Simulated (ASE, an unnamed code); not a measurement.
# Localised basis functions on Ge(100) slab, H on both faces (72 atoms)

Wanted: errors and times of a linear-scaling basis for Ge(100) slab, H on both faces (72 atoms). A setting counts as converged where the r.m.s. difference of forces stays under 1 % of the r.m.s. force.

Calculated with the unnamed code; Kohn-Sham DFT, PBE, PAW (set soft_2), plane waves.

**1. The structure**

The cell holds 72 atoms: 36 Ge and 36 H. Cell: a = 12.002 Å, b = 12.002 Å, c = 18.010 Å, α = 90.0°, β = 90.0°, γ = 90.0°. It derives from Ge (diamond-structure). Diamond-structure Ge (a = 5.658 Å), (100) slab of 4 atomic planes, 3 x 3 surface cells, H on the broken bonds of both faces, 12 Å of vacuum; displaced by a Gaussian of 0.02 Å. Regions: slab, 36 atoms (36 Ge); hydrogen, 36 atoms (36 H). Vacuum lies along c.

Before any run, some limits are plain. Beside vacuum, support functions can miss their usual error bounds without a warning. Only the Γ point is sampled, in a cell whose shortest periodic width is 12 Å.

**2. Plane-wave single point**

The first run fixes the reference, at a cutoff of 420 eV.

The input, input.yaml:

```yaml
crystal:
  lattice:
    - [12.00243, 0.0, 0.0]
    - [0.0, 12.00243, 0.0]
    - [0.0, 0.0, 18.01019]
  atoms:
    - { symbol: Ge, position: [0.16692, 0.16853, 0.38065] }
    - { symbol: Ge, position: [0.0018, 0.16986, 0.46031] }
    - { symbol: Ge, position: [0.00106, 0.33303, 0.53834] }
    - { symbol: Ge, position: [0.17074, 0.0, 0.61762] }
    - { symbol: Ge, position: [0.16501, 0.49986, 0.38202] }
    - { symbol: Ge, position: [0.00286, 0.50231, 0.46208] }
    - { symbol: Ge, position: [0.00474, 0.66627, 0.53978] }
    - { symbol: Ge, position: [0.16586, 0.33149, 0.61781] }
    - { symbol: Ge, position: [0.16799, 0.83135, 0.38165] }
    - { symbol: Ge, position: [0.99997, 0.83474, 0.4617] }
    - { symbol: Ge, position: [0.00092, 0.0008, 0.5391] }
    - { symbol: Ge, position: [0.17053, 0.66861, 0.61721] }
    - { symbol: Ge, position: [0.50186, 0.16598, 0.38126] }
    - { symbol: Ge, position: [0.33812, 0.16784, 0.46213] }
    - { symbol: Ge, position: [0.33548, 0.33325, 0.53895] }
    - { symbol: Ge, position: [0.50042, 0.00111, 0.61614] }
    - { symbol: Ge, position: [0.50287, 0.49994, 0.38141] }
    - { symbol: Ge, position: [0.33492, 0.50243, 0.46304] }
    - { symbol: Ge, position: [0.33488, 0.66848, 0.53767] }
    - { symbol: Ge, position: [0.49939, 0.33275, 0.61851] }
    - { symbol: Ge, position: [0.50085, 0.83399, 0.38213] }
    - { symbol: Ge, position: [0.33375, 0.83551, 0.46107] }
    - { symbol: Ge, position: [0.334, 0.99975, 0.53852] }
    - { symbol: Ge, position: [0.50286, 0.66472, 0.61808] }
    - { symbol: Ge, position: [0.83466, 0.16928, 0.3833] }
    - { symbol: Ge, position: [0.66976, 0.16611, 0.46086] }
    - { symbol: Ge, position: [0.67015, 0.33562, 0.53816] }
    - { symbol: Ge, position: [0.83169, 0.99971, 0.61832] }
    - { symbol: Ge, position: [0.83725, 0.49799, 0.38117] }
    - { symbol: Ge, position: [0.6675, 0.49706, 0.46095] }
    - { symbol: Ge, position: [0.66782, 0.66702, 0.53878] }
    - { symbol: Ge, position: [0.83543, 0.33274, 0.61741] }
    - { symbol: Ge, position: [0.83452, 0.83348, 0.38332] }
    - { symbol: Ge, position: [0.66953, 0.83287, 0.46036] }
    - { symbol: Ge, position: [0.6694, 0.99849, 0.53873] }
    - { symbol: Ge, position: [0.83506, 0.66925, 0.61819] }
    - { symbol: H, position: [0.1667, 0.06091, 0.33401] }
    - { symbol: H, position: [0.1698, 0.27117, 0.33402] }
    - { symbol: H, position: [0.16671, 0.8957, 0.66871] }
    - { symbol: H, position: [0.16798, 0.10311, 0.66696] }
    - { symbol: H, position: [0.1719, 0.39712, 0.33211] }
    - { symbol: H, position: [0.16713, 0.60335, 0.33278] }
    - { symbol: H, position: [0.16934, 0.43682, 0.66534] }
    - { symbol: H, position: [0.16583, 0.23291, 0.66664] }
    - { symbol: H, position: [0.1687, 0.93712, 0.33388] }
    - { symbol: H, position: [0.16976, 0.72862, 0.33421] }
    - { symbol: H, position: [0.16814, 0.7686, 0.66981] }
    - { symbol: H, position: [0.16984, 0.55995, 0.66593] }
    - { symbol: H, position: [0.50466, 0.26855, 0.33299] }
    - { symbol: H, position: [0.50295, 0.06054, 0.33179] }
    - { symbol: H, position: [0.5037, 0.10466, 0.66748] }
    - { symbol: H, position: [0.50153, 0.89896, 0.66742] }
    - { symbol: H, position: [0.50081, 0.6044, 0.33398] }
    - { symbol: H, position: [0.50438, 0.39354, 0.33395] }
    - { symbol: H, position: [0.49916, 0.23042, 0.66877] }
    - { symbol: H, position: [0.50106, 0.43772, 0.66884] }
    - { symbol: H, position: [0.50036, 0.93549, 0.33407] }
    - { symbol: H, position: [0.49972, 0.73197, 0.33277] }
    - { symbol: H, position: [0.50399, 0.56286, 0.66937] }
    - { symbol: H, position: [0.50214, 0.77024, 0.66998] }
    - { symbol: H, position: [0.83686, 0.27225, 0.33195] }
    - { symbol: H, position: [0.83382, 0.06047, 0.33355] }
    - { symbol: H, position: [0.83378, 0.89482, 0.66665] }
    - { symbol: H, position: [0.83495, 0.10154, 0.66649] }
    - { symbol: H, position: [0.83835, 0.60418, 0.33255] }
    - { symbol: H, position: [0.83372, 0.39363, 0.33218] }
    - { symbol: H, position: [0.83541, 0.4398, 0.66829] }
    - { symbol: H, position: [0.83729, 0.22638, 0.66918] }
    - { symbol: H, position: [0.83645, 0.72824, 0.33715] }
    - { symbol: H, position: [0.83402, 0.93544, 0.33185] }
    - { symbol: H, position: [0.83369, 0.56288, 0.66943] }
    - { symbol: H, position: [0.83465, 0.77053, 0.66685] }
kpoints:
  mp_grid: { grid: [1, 1, 1] }
hamiltonian:
  xc: pbe
scf:
  occupations: { method: gaussian, width: 0.05 }
output:
  forces: true
  populations: intrinsic
  dos:
    method: { smearing: { sigma: 0.1 } }
    de: 0.1
    projected:
      site_lists:
        Ge: [Ge]
        H: [H]
        slab: [0, 1, 2, 3, 4, 5, 6, 7, 8, 9, 10, 11, 12, 13, 14, 15, 16, 17, 18, 19, 20, 21, 22, 23, 24, 25, 26, 27, 28, 29, 30, 31, 32, 33, 34, 35]
        hydrogen: [36, 37, 38, 39, 40, 41, 42, 43, 44, 45, 46, 47, 48, 49, 50, 51, 52, 53, 54, 55, 56, 57, 58, 59, 60, 61, 62, 63, 64, 65, 66, 67, 68, 69, 70, 71]
  eigenvalues: true
  write_density: true
  write_potential: true
  volumetric_format: npy
```

Started as:

```bash
> dft run input.yaml --threads 8 --pin off --max-ram 15872MiB --backend cpu --events-out ev --progress --plain --runs-dir out
```

Numbers of over 12 decimals in the logs are rounded to 6 here.

What it wrote:

```text
Engine: dft, aarch64-unknown-linux-gnu
Pseudopotentials: kind: paw
Pseudopotential: Ge, paw, valence charge 14, recommended cutoff 420 eV (normal), Ge.paw
Pseudopotential: H, paw, valence charge 1, recommended cutoff 420 eV (normal), H.paw
[... 5 lines on functional and potentials left out ...]
Crystal: 72 atoms, lattice volume = 2594.518 Å³
Basis set: ecut = 420 eV, 50653 PW (Γ), exchange–correlation on 162×162×250 points (8 copies of the dense FFT grid, shifted against one another)
Bands: 342, of which v1, the nominal top of the filled ones, is band 270 counted from 1 (269 counted from 0)
Symmetry: 1 space group operations
Space group: P1 (ITA 1), of the structure as read, at distance tolerance 1.4e-4 Å
k-points: 1
[... 5 lines on functional and potentials left out ...]
Initial density: superposition of atomic densities (neutral atoms: chi_scale 0, normalization atom), corrected by the library's trained network
Initial wavefunctions: pseudopotential atomic-orbital guess
Functional: x = pbe(κ = 0.804, μ = 0.219515), c = pbe(β = 0.066725)
SCF iter   1: F=—  HF=-155174.146724 eV  |F-HF|=—  |Δ(HF+E_count)|=         —  Δρ=2.06e-3  dr2=2.33e-1  ethr=1.77e-3  ⟨swp⟩=6.0  Hψ=1309  notcnv=0  defer=17
preconditioner: auto → Resta (q_TF=auto, 2.100 Å⁻¹)  ε∞=1.6  [insulator: Δε(μ)=1.713 eV  Ē_g=21.858 eV  σ=0.050 eV  W_gap=1.00  n_scr=380 (ndim 8)  ℏωp=16.9 eV  f_vac=0.575  D(μ)=0.00/eV (n_scr^D=0)  ε∞_Penn≈1.6  vacuum switching on, ρ_ref=3.5e-2 e/Å³]
SCF iter   2: F=—  HF=-155174.119714 eV  |F-HF|=—  |Δ(HF+E_count)|=   2.70e-2  Δρ=1.26e-3  dr2=5.38e-2  ethr=4.31e-5  ⟨swp⟩=3.0  Hψ=723  notcnv=0  defer=65
SCF iter   3: F=—  HF=-155174.117480 eV  |F-HF|=—  |Δ(HF+E_count)|=   2.23e-3  Δρ=5.99e-4  dr2=1.17e-2  ethr=9.96e-6  ⟨swp⟩=3.0  Hψ=547  notcnv=0  defer=65
SCF iter   4: F=—  HF=-155174.118925 eV  |F-HF|=—  |Δ(HF+E_count)|=   1.45e-3  Δρ=2.26e-4  dr2=3.11e-3  ethr=2.16e-6  ⟨swp⟩=2.0  Hψ=329  notcnv=0  defer=65
SCF iter   5: F=—  HF=-155174.118908 eV  |F-HF|=—  |Δ(HF+E_count)|=   1.70e-5  Δρ=8.20e-5  dr2=1.80e-4  ethr=5.75e-7  ⟨swp⟩=2.0  Hψ=353  notcnv=0  defer=65
SCF iter   6: F=—  HF=-155174.118927 eV  |F-HF|=—  |Δ(HF+E_count)|=   1.88e-5  Δρ=2.94e-5  dr2=4.07e-5  ethr=3.34e-8  ⟨swp⟩=2.0  Hψ=540  notcnv=0  defer=65
SCF iter   7: F=—  HF=-155174.119307 eV  |F-HF|=—  |Δ(HF+E_count)|=   3.80e-4  Δρ=1.12e-5  dr2=3.61e-6  ethr=7.54e-9  ⟨swp⟩=2.0  Hψ=397  notcnv=0  defer=65
SCF iter   8: F=—  HF=-155174.119309 eV  |F-HF|=—  |Δ(HF+E_count)|=   1.44e-6  Δρ=5.12e-6  dr2=1.55e-6  ethr=6.69e-10  ⟨swp⟩=2.0  Hψ=543  notcnv=0  defer=65
SCF iter   9: F=-155174.119309 eV  HF=-155174.119309 eV  |F-HF|=1.85e-8  |Δ(HF+E_count)|=   5.35e-7  Δρ=1.48e-6  dr2=3.98e-8  ethr=1.85e-11  ⟨swp⟩=20.0  Hψ=2736  notcnv=0
SCF 1 converged in 9 iterations: F = -155174.119309 eV  dr2 = 3.98e-8
  greatest PAW one-centre occupation: 0.998 electrons in one spin orbital (limit 2), on the Ge atom at site 7 (counted from 0), in its partial waves of l = 2
WARN: The output density's exchange-correlation potential varies sharply where the density is thin. Do not read a vacuum level from v_tot or v_xc, or from such a field of the output density. On a cell that repeats whose density bears no net charge and no dipole along the vacuum's axis use v_es (v_loc + v_h of the components); [...]
SCF converged after 9 iterations
Free energy (F): -155174.119309 eV
Harris-Foulkes:  -155174.119309 eV  (|F-HF|=1.85e-8)
Internal energy: -155174.119309 eV  (E = F + TS)
E sigma→0 (E₀):  -155174.119309 eV
Fermi energy:    0.307301 eV
--- Per-component energies (eV) ---
  E_band       = -9718.216945
  E_kinetic    = 4514.789466
  E_local      = -334899.182587  (includes V_loc(G=0)·N_el)
  E_nonlocal   = 15164.136461
  E_hartree    = 159800.932619
  E_xc         = -3038.669183
  E_vxc        = -2736.809733  (∫ρ·V_xc dr)
  E_paw        = -72774.460517  (= ΣΔE_a)
  E_vpaw       = -11362.951765  (= ΣTr[D̂ρ^β])
  E_aug_tail   = -0.033165  (compensation charges beyond the density's cutoff)
  E_ewald      = 76058.367597
  E_smearing   = -0.000000  (= −TS)
  E_closure    = 0.000000  (closes the sum)
  Σ components = -155174.119309   (vs F -155174.119309, Δ=0.00e0)
--- Forces (eV/Å), atoms counted from 1 ---
  atom   1  Ge     0.42550755    -0.69658021     0.98668466
  atom   2  Ge     0.00305194    -0.41728016    -0.17055254
  atom   3  Ge     0.04745112     0.29418801     0.31775223
  atom   4  Ge    -0.48978639    -0.29673509    -0.10601166
  atom   5  Ge     0.61127395     0.03417749     0.50091196
  atom   6  Ge    -0.29209983    -0.41494072    -0.32685869
  atom   7  Ge    -0.40215662     0.41251164     0.26695002
  atom   8  Ge     0.25736541     0.76441538    -1.01730416
  atom   9  Ge    -0.18195350     0.58350200     0.76262756
  atom  10  Ge     0.29461468    -0.17899992    -0.24553245
  atom  11  Ge     0.04622136     0.22280788     0.31777093
  atom  12  Ge     0.01356465    -0.62044441     0.16329903
  atom  13  Ge     0.25602163    -0.54041544     0.52293717
  atom  14  Ge    -0.55008901    -0.13813889    -0.66531897
[...]
atom  71  H     -0.00046399     0.68305972    -0.25154500
  atom  72  H      0.02288390     0.20455481     0.39040377
  max |Σ_I F_I| component: 5.89e-6 eV/Å
--- Band table (eV) ---
  k-point 0: bands = ["-24.5728", "-24.5515", "-24.5471", "-24.5302", [... 326 levels ...], "5.1278", "5.1381", "5.2339", "5.2449", "5.3564", "5.3886", "5.4323", "5.4515", "6.0805", "6.1021", "6.1335", "6.1401"]
--- intrinsic populations: 72 sites ---
  site symbol       q [e]
     0     Ge     13.8672
     1     Ge     14.0242
     2     Ge     14.0239
[...]
71      H      1.0545
  spilling = 0.000000 (of n_electrons = 540.000000)
```

The job ended after 19 s (8 threads of Arm Neoverse V2, shared host; peak memory 2.7 GiB; 2.4 min of CPU time).

The column dr2 measures how far the density is from self-consistency, as an energy; F and HF (Harris–Foulkes) agree once it is small.

The program notes that the exchange-correlation potential is rough where the density is thin.

Numbers from this run:

| Property | Result |
| --- | --- |
| free energy | -155174.1193 eV |
| free energy per atom | -2155.1961 eV/atom |
| SCF cycles | 9 |
| r.m.s. force component | 0.3544 eV/Å |
| longest force | 1.298 eV/Å |
| Fermi energy | 0.3073 eV |
| gap (highest filled to lowest empty level) | 1.691 eV |
| potential in mid-vacuum, over the Fermi level | 3.884 eV |
| potential 4.5 Å over the upper face | 3.891 eV |
| potential 4.5 Å under the lower face | 3.875 eV |

Length of the force by element:

```
element  coordination  atoms  mean length of the force (eV/Å)  spread  least   most
     Ge           all     36                            0.665   0.274  0.227   1.30
      H           all     36                            0.436   0.214  0.173  0.916
```

Intrinsic-atomic-orbital charges by element:

```
element  coordination  atoms  mean charge (e)  spread    least     most
     Ge           all     36           0.0537  0.0768   -0.027    0.138
      H           all     36          -0.0537  0.0018  -0.0566  -0.0505
```

By region:

```
  region  atoms  mean length of the force (eV/Å)  net charge (e)
    slab     36                            0.665            1.93
hydrogen     36                            0.436           -1.93
```

States in the cell by windows of 1 eV, zero at the Fermi level; the larger projections on atomic orbitals stand beside the total:

```
from (eV)  to (eV)  total  slab  Ge p   H s  hydrogen  Ge s
      -10       -9   12.4   9.5   2.1   2.8       2.8   7.4
       -9       -8   12.3   9.5   3.0   2.7       2.7   6.5
       -8       -7   12.9  10.4   4.9   2.3       2.3   5.5
       -7       -6    5.5   4.6   2.4   0.9       0.9   2.2
       -6       -5   21.8  11.2   8.8  10.3      10.3   2.3
       -5       -4    7.3   5.1   4.3   2.1       2.1   0.8
       -4       -3   25.6  22.3  21.7   3.1       3.1   0.6
       -3       -2   34.0  26.7  26.2   7.1       7.1   0.5
       -2       -1   14.2  12.4  12.3   1.7       1.7   0.1
       -1        0    5.8   5.7   5.7   0.1       0.1   0.0
        0        1    2.9   2.5   0.9   0.3       0.3   1.7
        1        2   23.8  20.8  12.9   1.8       1.8   7.8
        2        3   17.9  12.7  11.1   2.6       2.6   1.6
        3        4   36.2  21.5  16.0   4.1       4.1   5.5
        4        5   46.2  19.4  18.6   3.7       3.7   0.8
```

Between -25 and -10 eV lie 388 more states.

The levels nearest the highest filled one (over half full), pooled over k-points and spins:

```
level less the highest filled one (eV)  occupation
                                -0.523           2
                                -0.466           2
                                -0.252           2
                                -0.113           2
                               -0.0913           2
                                     0           2
                                  1.69           0
                                  1.87           0
                                  1.89           0
                                  1.91           0
                                  1.95           0
                                  2.05           0
```

Planar average of the electrostatic potential energy along the normal, with the Fermi level as zero, after a running mean with a triangular window 4 Å wide at its base:

```
height (Å)  potential energy (eV)
       0.0                   3.88
       0.6                   3.88
       1.0                   3.88
       1.6                   3.87
       2.0                   3.87
       2.6                   3.86
       3.0                   3.85
       3.6                   3.80
       4.0                   3.61
       4.6                   2.96
       5.0                   2.13
       5.6                   0.59
       6.2                  -1.14
       6.6                  -2.27
       7.2                  -3.33
       7.6                  -3.79
       8.2                  -4.09
       8.6                  -4.14
       9.2                  -4.14
       9.7                  -4.13
      10.2                  -3.89
      10.7                  -3.50
      11.2                  -2.56
      11.7                  -1.48
      12.2                   0.21
      12.8                   1.84
      13.3                   2.77
      13.8                   3.53
      14.3                   3.80
      14.8                   3.88
      15.3                   3.89
      15.8                   3.89
      16.3                   3.89
      16.9                   3.89
      17.3                   3.89
      17.9                   3.88
```

Electrostatic potential energy in the cb plane at fractional x = 0.165, with atoms of Ge and H within 0.2 Å of it. With pseudopotentials it is smooth inside the atoms' cores, unlike the true potential.

Values in eV, 13 rows by 16 columns, each cell a mean:
```
  4   4   4   4   3 -14   1   3   2 -18 -19   2   4   4   4   4
  4   4   4   4   3 -14 -23   1   3   1 -11   0   4   4   4   4
  4   4   4   4   3 -16 -27   0   3   2  -8   0   4   4   4   4
  4   4   4   4   3 -16  -1   3   2 -16 -19   1   4   4   4   4
  4   4   4   4   3  -7   2   3   2 -24 -22   3   4   4   4   4
  4   4   4   4   3 -16 -14   2   3  -2 -16   1   4   4   4   4
  4   4   4   4   3 -18 -31   0   3   3  -3   2   4   4   4   4
  4   4   4   4   3 -17  -8   2   3  -6 -17   1   4   4   4   4
  4   4   4   4   3  -3   3   3   2 -26 -24   3   4   4   4   4
  4   4   4   4   3 -17  -5   3   3 -10 -19   1   4   4   4   4
  4   4   4   4   3 -18 -30   0   3   3  -4   2   4   4   4   4
  4   4   4   4   3 -15 -16   2   3  -1 -15   0   4   4   4   4
  4   4   4   4   3 -10   2   3   2 -23 -21   3   4   4   4   4
```
Columns run along c (18.0 Å; values clipped at the 3rd and 97th percentile), rows up along b (12.0 Å). Atoms in or near the plane, at fractional coordinates: Ge at (0.38, 0.17), Ge at (0.62, 0.00), Ge at (0.38, 0.50), Ge at (0.62, 0.33), Ge at (0.38, 0.83), Ge at (0.62, 0.67), H at (0.33, 0.06), H at (0.33, 0.27), H at (0.67, 0.90), H at (0.67, 0.10), H at (0.33, 0.40), H at (0.33, 0.60), H at (0.67, 0.44), H at (0.67, 0.23) and more.

Valence density in the cb plane at fractional x = 0.165, with atoms of Ge and H within 0.2 Å of it. It is the smooth field of the valence electrons, not physical close to the nuclei.

Values in e/Å³, 13 rows by 16 columns, each cell a mean:
```
 0  0  0  0  0  1  0  0  0  3  3  0  0  0  0  0
 0  0  0  0  0  1  5  0  0  0  1  0  0  0  0  0
 0  0  0  0  0  2  8  0  0  0  1  0  0  0  0  0
 0  0  0  0  0  1  0  0  0  2  2  0  0  0  0  0
 0  0  0  0  0  0  0  0  0  7  5  0  0  0  0  0
 0  0  0  0  0  1  1  0  0  0  1  0  0  0  0  0
 0  0  0  0  0  3 13  0  0  0  0  0  0  0  0  0
 0  0  0  0  0  1  0  0  0  0  1  0  0  0  0  0
 0  0  0  0  0  0  0  0  0  8  7  0  0  0  0  0
 0  0  0  0  0  1  0  0  0  1  1  0  0  0  0  0
 0  0  0  0  0  3 11  0  0  0  0  0  0  0  0  0
 0  0  0  0  0  1  2  0  0  0  1  0  0  0  0  0
 0  0  0  0  0  1  0  0  0  6  5  0  0  0  0  0
```
Columns run along c (18.0 Å), rows up along b (12.0 Å). Atoms in or near the plane, at fractional coordinates: Ge at (0.38, 0.17), Ge at (0.62, 0.00), Ge at (0.38, 0.50), Ge at (0.62, 0.33), Ge at (0.38, 0.83), Ge at (0.62, 0.67), H at (0.33, 0.06), H at (0.33, 0.27), H at (0.67, 0.90), H at (0.67, 0.10), H at (0.33, 0.40), H at (0.33, 0.60), H at (0.67, 0.44), H at (0.67, 0.23) and more.

Mean intrinsic-atomic-orbital charges: Ge +0.05, H -0.05 e. Charges this small depend on the projection, at times even in sign. By these charges the region 'slab' has given 1.9 e to 'hydrogen'; where the regions aren't neutral units, this includes their ionic charge. The largest share in the top eV of filled states is Ge p (90 % of the projected weight), and in the lowest eV of empty states Ge p (52 % of the projected weight). The potential stands 4.74 eV above the highest filled level over the upper face and 4.72 eV under the lower one, a reading of the ionisation potential at this level on the run's k-points.

[end of part 1 of 2]

[Logs are printed without paths, hosts, clocks, repeated set-up lines and the standing remarks that a program may print on its own settings, such as how far it seeks lower states.]

[Hosts, paths, dates, database ids (printed as entryN), source tags and the programs' standing remarks are cut or masked in the printed files.]
